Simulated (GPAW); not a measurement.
**Core-hole calculation of the Se K edge in zinc-blende (ZnSe)₁₋ₓ(BeSe)ₓ at x = 0.875**

Aim: the Se K edge in zinc-blende (ZnSe)₁₋ₓ(BeSe)ₓ at x = 0.875, one member of a composition series.

Main program and level: GPAW 26.7.0; X-ray absorption from dipole matrix elements to empty bands, plane-wave PAW PBE.

## 1. The starting structure

The cell holds 16 atoms: 7 Be, 8 Se and 1 Zn. Cell: a = 7.361 Å, b = 7.361 Å, c = 7.361 Å, α = 60.0°, β = 60.0°, γ = 60.0°. 16-atom zinc-blende cell, 7 of 8 Zn sites taken by Be at random, lattice constants typed for the ends and interpolated (Vegard).

## 2. Relaxation

Bond lengths around the absorber set the edge shape, so the atoms are relaxed before any spectrum.

relax.py

```python
import numpy as np
from ase import Atoms
from ase.parallel import parprint, paropen
from gpaw import GPAW, PW, FermiDirac, Mixer, MixerDif, setup_paths
from ase.optimize import BFGS

atoms = Atoms('BeSeBeSeBeSeBeSeZnSeBeSeBeSeBeSe',
    cell=[[0, 5.205125, 5.205125],
     [5.205125, 0, 5.205125],
     [5.205125, 5.205125, 0]],
    scaled_positions=[[0.999772, 0.999514, 0.999093],
     [0.124224, 0.120356, 0.127364],
     [0.99802, 0.996656, 0.501566],
     [0.125638, 0.126618, 0.624328],
     [0.997744, 0.502325, 0.000181],
     [0.125701, 0.625258, 0.126537],
     [0.00172, 0.499089, 0.499033],
     [0.123775, 0.62786, 0.627095],
     [0.502481, 0.999289, 0.00073],
     [0.620666, 0.127035, 0.122698],
     [0.501733, 0.001342, 0.501457],
     [0.625654, 0.125706, 0.626119],
     [0.501376, 0.500633, 0.001644],
     [0.623022, 0.62735, 0.121683],
     [0.49838, 0.502959, 0.498037],
     [0.623313, 0.622331, 0.622762]],
    pbc=True)
atoms.calc = GPAW(legacy_gpaw=True, mode=PW(400, force_complex_dtype=True), xc='PBE', setups={},
    kpts={'size': (3, 3, 3), 'gamma': True}, occupations=FermiDirac(0.08),
    charge=0, mixer=Mixer(0.1, 5, 50), maxiter=150,
    convergence={'density': 0.0001, 'eigenstates': 1e-6}, txt='relax.txt')
steps = []
opt = BFGS(atoms, logfile='-')
opt.attach(lambda: steps.append([atoms.get_potential_energy(), float(np.linalg.norm(atoms.get_forces(), axis=1).max())]))
done = opt.run(fmax=0.05, steps=30)
out = dict(done=bool(done), steps=steps, frac=atoms.get_scaled_positions().tolist())
import json
with paropen('out.json', 'w') as f:
    json.dump(out, f)
```

Run with:

```console
OMP_NUM_THREADS=1 mpirun -n 4 gpaw python relax.py
```

Numbers of over 12 decimals in the logs are rounded to 6 here.

Log:

```text
Input parameters:
  convergence: {density: 0.0001,
                eigenstates: 1e-06}
  kpts: {gamma: True,
         size: (3, 3, 3)}
  maxiter: 150
  mixer: {backend: pulay,
          beta: 0.1,
          method: separate,
          nmaxold: 5,
          weight: 50}
  mode: {ecut: 400.0,
         force_complex_dtype: True,
         name: pw}
  occupations: {fixmagmom: False,
                name: fermi-dirac,
[...]
14 Be    0.01062    0.02814    0.00103
 15 Se    0.00565    0.00576   -0.00318
Step     Time          Energy          fmax
BFGS:    0 02:00:48      -66.427448        2.930709
BFGS:    1 02:01:01      -66.735589        1.968702
BFGS:    2 02:01:15      -67.067049        0.293520
BFGS:    3 02:01:26      -67.075591        0.105994
BFGS:    4 02:01:34      -67.076908        0.091228
BFGS:    5 02:01:45      -67.078602        0.055766
BFGS:    6 02:01:53      -67.079128        0.033487
[key lines of the parts left out:]
Converged after 6 iterations.
Dipole moment: (-28.958922, -31.920932, -31.953836) |e|*Ang
Free energy:    -67.079128
Fermi level: 6.18849
```

Elapsed: 88 s, on 4 MPI ranks of Intel Xeon Platinum 8488C (Sapphire Rapids), shared host; peak memory 0.3 GiB; 5.9 min of CPU time.

In 6 steps the energy fell by 652 meV (energies extrapolated to zero smearing) and the largest force to 0.034 eV/Å. Atom 10 (Se; the text counts from 1, the script from 0) is among those that moved most, by 0.15 Å.

## 3. The field without a hole

The ground state comes first: it tells whether the system has a gap, which decides how the excited electron is treated.

scf.py

```python
import numpy as np
from ase import Atoms
from ase.parallel import parprint, paropen
from gpaw import GPAW, PW, FermiDirac, Mixer, MixerDif, setup_paths
from gpaw.test import gen
setup_paths.insert(0, '.')
gen('Se', name='nch1s', xcname='PBE', corehole=(1, 0, 0), write_xml=True)
from gpaw.mpi import world
world.barrier()

atoms = Atoms('BeSeBeSeBeSeBeSeZnSeBeSeBeSeBeSe',
    cell=[[0, 5.205125, 5.205125],
     [5.205125, 0, 5.205125],
     [5.205125, 5.205125, 0]],
    scaled_positions=[[0.999083, 0.000219, 0.9994506],
     [0.1040615, 0.1311719, 0.1322033],
     [0.9996213, 0.9997466, 0.5006009],
     [0.1253481, 0.1249392, 0.6246693],
     [0.9998496, 0.4991197, 0.0014976],
     [0.1247682, 0.6251167, 0.1252643],
     [0.9998883, 0.4999846, 0.5003449],
     [0.1239818, 0.6247952, 0.6261494],
     [0.4991451, 0.0008073, 0.0002943],
     [0.6309199, 0.1321176, 0.1318333],
     [0.5005722, 0.000044, 0.5004595],
     [0.6311622, 0.1328931, 0.6052134],
     [0.4997698, 0.5007684, 0.9987313],
     [0.6313715, 0.6058342, 0.1307612],
     [0.4987289, 0.5014303, 0.4988238],
     [0.6250294, 0.6253186, 0.6240495]],
    pbc=True)
atoms.calc = calc = GPAW(legacy_gpaw=True, mode=PW(400, force_complex_dtype=True), xc='PBE', setups={1: 'nch1s'},
    kpts={'size': (3, 3, 3), 'gamma': True}, occupations=FermiDirac(0.05),
    charge=0, mixer=Mixer(0.1, 5, 50), maxiter=150,
    convergence={'density': 0.0001, 'eigenstates': 1e-6}, txt='scf.txt')
energy = atoms.get_potential_energy() + calc.get_reference_energy()
ef = calc.get_fermi_level()
out = dict(energy=energy, fermi=ef, forces=atoms.get_forces().tolist())
parprint(f'all-electron energy {energy:.4f} eV, Fermi level {ef:.4f} eV')
ev = np.array([[calc.get_eigenvalues(k, s) for k in range(len(calc.get_ibz_k_points()))] for s in range(calc.get_number_of_spins())])
out['homo'], out['lumo'], out['counts'] = ev[ev < ef].max(), ev[ev > ef].min(), sorted(set((ev < ef).sum((0, 2)).tolist()))
out['filled'] = (ev[:, 0] < ef).sum(1).tolist()
import json
with paropen('out.json', 'w') as f:
    json.dump(out, f)
```

Run with:

```console
OMP_NUM_THREADS=1 mpirun -n 4 gpaw python scf.py
```

Log:

```text
Input parameters:
  convergence: {density: 0.0001,
                eigenstates: 1e-06}
  kpts: {gamma: True,
         size: (3, 3, 3)}
  maxiter: 150
  mixer: {backend: pulay,
          beta: 0.1,
          method: separate,
          nmaxold: 5,
          weight: 50}
  mode: {ecut: 400.0,
         force_complex_dtype: True,
         name: pw}
  occupations: {fixmagmom: False,
                name: fermi-dirac,
                width: 0.05}
  setups: {1: nch1s}
  xc: PBE

Initialize ...

[... PAW data sets ...]

Reference energy: -580476.879359  # eV

Spin-paired calculation

[... convergence settings ...]
Symmetries present (total): 1
  [... symmetry matrices ...]

27 k-points: 3 x 3 x 3 Monkhorst-Pack grid
14 k-points in the irreducible part of the Brillouin zone
       k-points in crystal coordinates                weights
   0:     0.00000000    0.00000000    0.00000000          1/27
   1:     0.00000000    0.00000000    0.33333333          2/27
   2:     0.00000000    0.33333333   -0.33333333          2/27
   3:     0.00000000    0.33333333    0.00000000          2/27
   4:     0.00000000    0.33333333    0.33333333          2/27
   5:     0.33333333   -0.33333333   -0.33333333          2/27
   6:     0.33333333   -0.33333333    0.00000000          2/27
   7:     0.33333333   -0.33333333    0.33333333          2/27
   8:     0.33333333    0.00000000   -0.33333333          2/27
   9:     0.33333333    0.00000000    0.00000000          2/27
          ...
  13:     0.33333333    0.33333333    0.33333333          2/27

Wave functions: Plane wave expansion
  Cutoff energy: 400.000 eV
  Number of coefficients (min, max): 5065, 5118
  Pulay-stress correction: 0.000000 eV/Ang^3 (de/decut=0.000000)
  Using FFTW library
  Wavefunction extrapolation:
    Improved wavefunction reuse through dual PAW basis

Occupation numbers: Fermi-Dirac:
  width: 0.0500  # eV

Eigensolver
   Davidson(niter=2)

Densities:
  Coarse grid: 35*35*35 grid
  Fine grid: 70*70*70 grid
  Total Charge: 0.000000

Density mixing:
  Method: separate
  Backend: pulay
  Linear mixing parameter: 0.1
  old densities: 5
  Width of damping distribution: 1.1
  Damping of long wavelength oscillations: 50

[... Hamiltonian set-up ...]
Number of atoms: 16
Number of atomic orbitals: 69
Number of bands in calculation: 49
Number of valence electrons: 74
Bands to converge: occupied

... initialized

Initializing position-dependent things.

Density initialized from atomic densities
Creating initial wave functions:
  49 bands from LCAO basis set

                              Be

                        Be

                Be       Be
                          Se
                  Se          Be
                      Be
                    Se
            Se           Se
                Be
                 Se
        Zn
                  Se
          Se

Atomic positions and initial magnetic moments

Positions:
   0 Be     5.203405   10.402617    5.201492    ( 0.0000,  0.0000,  0.0000)
   1 Se     1.370901    1.229788    1.224419    ( 0.0000,  0.0000,  0.0000)
   2 Be     7.809496    7.808844   10.406960    ( 0.0000,  0.0000,  0.0000)
   3 Se     3.901806    3.903934    1.302777    ( 0.0000,  0.0000,  0.0000)
   4 Be     2.605776    5.212137    7.802323    ( 0.0000,  0.0000,  0.0000)
   5 Se     3.905827    1.301450    3.903245    ( 0.0000,  0.0000,  0.0000)
   6 Be     5.206840    7.808901    7.807026    ( 0.0000,  0.0000,  0.0000)
[...]
13 Se     3.834071    3.966996    6.439810    ( 0.0000,  0.0000,  0.0000)
  14 Be     5.206448    5.192386    5.205954    ( 0.0000,  0.0000,  0.0000)
  15 Se     6.503117    6.501612    6.508218    ( 0.0000,  0.0000,  0.0000)

Unit cell:
           periodic     x           y           z      points  spacing
  1. axis:    yes    0.000000    5.205125    5.205125    35     0.1717
  2. axis:    yes    5.205125    0.000000    5.205125    35     0.1717
  3. axis:    yes    5.205125    5.205125    0.000000    35     0.1717

  Lengths:   7.361158   7.361158   7.361158
  Angles:   60.000000  60.000000  60.000000

Effective grid spacing dv^(1/3) = 0.1874

iter:   1   -67.743437
iter:   2   -67.646741   -1.16  -1.05
iter:   3   -67.142082   -1.43  -1.09
iter:   4   -67.152379   -1.82  -1.33
iter:   5   -67.090070   -2.13  -1.66
iter:   6   -67.080129   -3.59  -2.11
iter:   7   -67.079257c  -3.94  -2.28
iter:   8   -67.079045c  -4.49  -2.75
iter:   9   -67.078486c  -4.02  -2.88
iter:  10   -67.078379c  -5.75  -3.29
iter:  11   -67.078282c  -5.41  -3.33
iter:  12   -67.078279c  -6.48c -3.42
iter:  13   -67.078280c  -5.61  -3.55
iter:  14   -67.078272c  -7.09c -3.76
iter:  15   -67.078268c  -6.32c -3.88
iter:  16   -67.078266c  -7.41c -4.30c

Converged after 16 iterations.

Dipole moment: (-28.959878, -31.920659, -31.953112) |e|*Ang

Energy contributions relative to reference atoms: (reference = -580476.879359)

Kinetic:       +113.790036
Potential:     -101.643585
External:        +0.000000
XC:             -78.319127
Entropy (-ST):   -0.000000
Local:           -0.905591
SIC:             +0.000000
--------------------------
Free energy:    -67.078266
Extrapolated:   -67.078266

Showing only first 2 kpts
 Kpt  Band  Eigenvalues  Occupancy
  0    35      4.89314    2.00000
  0    36      4.89512    2.00000
  0    37      7.47218    0.00000
  0    38      7.47283    0.00000

  1    35      4.59814    2.00000
  1    36      4.59960    2.00000
  1    37      8.23310    0.00000
  1    38      8.28737    0.00000

Fermi level: 5.97601

Gap: 2.577 eV
Transition (v -> c):
  (s=0, k=0, n=36, [0.00, 0.00, 0.00]) -> (s=0, k=0, n=37, [0.00, 0.00, 0.00])
No difference between direct/indirect transitions

Forces in eV/Ang:
  0 Be   -0.00242    0.01802    0.00639
  1 Se   -0.02055    0.02693    0.02261
  2 Be    0.00298    0.00116    0.00313
  3 Se    0.01116   -0.00131   -0.00644
  4 Be   -0.00317   -0.02654    0.01869
  5 Se   -0.00356   -0.00307   -0.00029
  6 Be   -0.00954   -0.00528   -0.00205
[...]
13 Se    0.01384   -0.01619   -0.00132
 14 Be    0.01221    0.02836    0.00061
 15 Se    0.01039    0.00186   -0.00653
Scalar-relativistic atomic PBE calculation for Se (Selenium, Z=34)
Core hole in 1s state (1s occupation: 2.0)
600 radial gridpoints.
|------------------------------------------------|
|------------------------------------------------|
[... the atom generator's iteration count ...]

Energy contributions:
-------------------------
Kinetic:    +2477.789467
XC:           -87.790224
Potential:  -4819.259293
-------------------------
Total:      -2429.260050

state      eigenvalue         ekin         rmax
-----------------------------------------------
1s^2.0 :  -459.242753   587.200225        0.029
2s^2.0 :   -59.035804   114.329805        0.165
2p^6.0 :   -51.951958   111.151680        0.132
3s^2.0 :    -7.842399    26.895981        0.502
3p^6.0 :    -5.622421    24.303443        0.500
3d^10.0:    -1.952373    19.200755        0.453
4s^2.0 :    -0.634914     3.625453        1.511
4p^4.0 :    -0.239319     2.237064        1.809
-----------------------------------------------
(units: Bohr and Hartree)

Generating PAW setup
Kinetic energy of the core from tauc = 2492.234147824937
Cutoffs:
rc(s)=1.600
rc(p)=1.900
rc(d)=1.600
rc(vbar)=1.440
rc(comp)=1.600
rc(nct)=1.900

Kinetic energy of the core states: 2461.590304
Charge: 0.0
Core electrons: 28.0
Valence electrons: 6.0
Pseudo-core charge: 1.078259
Shape function alpha=3.906
Pseudo-electron charge 7.368440
state    eigenvalue         norm
--------------------------------
4s(2) :    -0.634914     1.091049
*s    :     0.365086
4p(4) :    -0.239319     1.027021
*p    :     0.760681
*d    :     0.000000
--------------------------------

Diagonalizing with gridspacing h=0.050

state   all-electron     PAW
-------------------------------
4s:      -0.634914    -0.635422
4p:      -0.239319    -0.239692
*d:                    0.039336
*f:                    0.072876
-------------------------------
all-electron energy -580543.9576 eV, Fermi level 5.9760 eV
```

It took 26 s on 4 MPI ranks; peak memory 0.3 GiB.

The mesh shows a gap of 2.58 eV. The excited electron is kept all the same, so that all members of the series, with or without a gap, are treated alike.

## 4. Cell without a hole, the energy reference

The photon energy needs a difference of total energies, so the cell and mesh of the coming hole run are first run without a hole.

scf.py, as its differences from that of step 3:

```diff
@@ -32,3 +32,3 @@
 atoms.calc = calc = GPAW(legacy_gpaw=True, mode=PW(400, force_complex_dtype=True), xc='PBE', setups={1: 'nch1s'},
-    kpts={'size': (3, 3, 3), 'gamma': True}, occupations=FermiDirac(0.05),
+    kpts={'size': (3, 3, 3), 'gamma': True}, occupations=FermiDirac(0.02),
     charge=0, mixer=Mixer(0.1, 5, 50), maxiter=150,
```

Log:

```text
Input parameters:
  convergence: {density: 0.0001,
                eigenstates: 1e-06}
  kpts: {gamma: True,
         size: (3, 3, 3)}
  maxiter: 150
  mixer: {backend: pulay,
          beta: 0.1,
          method: separate,
          nmaxold: 5,
          weight: 50}
  mode: {ecut: 400.0,
         force_complex_dtype: True,
         name: pw}
  occupations: {fixmagmom: False,
                name: fermi-dirac,
[...]
4s(2) :    -0.634914     1.091049
*s    :     0.365086
4p(4) :    -0.239319     1.027021
*p    :     0.760681
*d    :     0.000000
--------------------------------

Diagonalizing with gridspacing h=0.050

state   all-electron     PAW
-------------------------------
4s:      -0.634914    -0.635422
4p:      -0.239319    -0.239692
*d:                    0.039336
*f:                    0.072876
-------------------------------
all-electron energy -580543.9576 eV, Fermi level 5.9260 eV
[key lines of the parts left out:]
Converged after 16 iterations.
Dipole moment: (-28.959878, -31.920659, -31.953112) |e|*Ang
Free energy:    -67.078266
Fermi level: 5.92600
```

Run time: 27 s. Hardware: 4 MPI ranks; peak memory 0.3 GiB; 1.7 min of CPU time.

Reference energy: -580543.958 eV with the cores included.

[end of part 1 of 3]

[Banner, clock and machine lines of the logs are left out without a mark of their own.]

[Logs are printed without paths, hosts, clocks, repeated set-up lines and the standing remarks that a program may print on its own settings, such as how far it seeks lower states.]

[Hosts, paths, dates, database ids (printed as entryN), source tags and the programs' standing remarks are cut or masked in the printed files.]

[Lists of maxima count a maximum above −3 eV only where it reaches 4 % of the highest in the window and stands out from its surroundings by 2 % of it (1.5 % where it reaches 55 %); shoulders and weaker maxima are passed over, and of the rest the first, up to two pre-edge ones and the few strongest are named.]
